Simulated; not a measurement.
# Calculated records

Lattice dynamics of TiSeS monolayer, Janus. The cell holds 3 atoms: 1 Ti, 1 S and 1 Se. Its edges and angles: a = 3.372 Å, b = 3.372 Å, c = 30.000 Å, α = 90.0°, β = 90.0°, γ = 120.0°. Vacuum lies along c. The calculation used DFT LDA, scalar-relativistic, plane waves, PAW, with cutoff 420 eV, 18×18×1 k-mesh, 6×6×1 q-mesh, Methfessel-Paxton occupations, smearing width 0.15 eV in one of its runs. The space group (within 0.01 Å) is P3m1, the area per atom is 3.28 Å² and the electronic character is no gap on this mesh. The highest optical mode at the zone centre (no LO-TO term) is 377 cm⁻¹. The lowest optical zone-centre mode is 135 cm⁻¹, the lowest mode on the q mesh (acoustic modes at Γ apart) is -65.3 cm⁻¹ and the highest frequency on the path or at a solved wavevector is 377 cm⁻¹. For “imaginary modes on the 6×6×1 q mesh” the answer is yes. It took 2 runs, 16 min in all on 8 threads of Arm Neoverse V2, shared host (the runs of this entry). Modes are clearly imaginary (beyond 10i cm⁻¹) at 1 of the 7 irreducible wavevectors, most at q = (0, -0.5, 0) (65.3i cm⁻¹), so this structure is not a minimum of the energy. The optical modes at Γ span 135 to 377 cm⁻¹. Values taken over the cell's volume include its vacuum. The program's warnings: eigensolver not converged and vibrations at or below zero. With no gap, or one that is small against the smearing, the frequencies hang on the k mesh and the smearing, most of all near Kohn anomalies. In a sheet or slab the interpolated bending branch near Γ is rough, since the rotational sum rule isn't imposed. A semilocal functional can close a gap that the real compound would have, so the metallic treatment may be an artefact of the level. A phonon run warned that its eigensolver left some bands unconverged in a pass. The starting cell was built on a prototype and not taken from a measurement. These are harmonic frequencies at zero temperature: anharmonic shifts, linewidths and thermal expansion are left out.

```xyz
3
Lattice="3.3720 0.0000 0.0000 -1.6860 2.9202 0.0000 0.0000 0.0000 30.0000" Properties=species:S:1:pos:R:3
Ti    0.0000    0.0000   10.0592
S     0.0000    1.9468   11.3988
Se    1.6860    0.9734    8.4421
```

[Logs are printed without paths, hosts, clocks, repeated set-up lines and the standing remarks that a program may print on its own settings, such as how far it seeks lower states.]

[Hosts, paths, dates, database ids (printed as entryN), source tags and the programs' standing remarks are cut or masked in the printed files.]
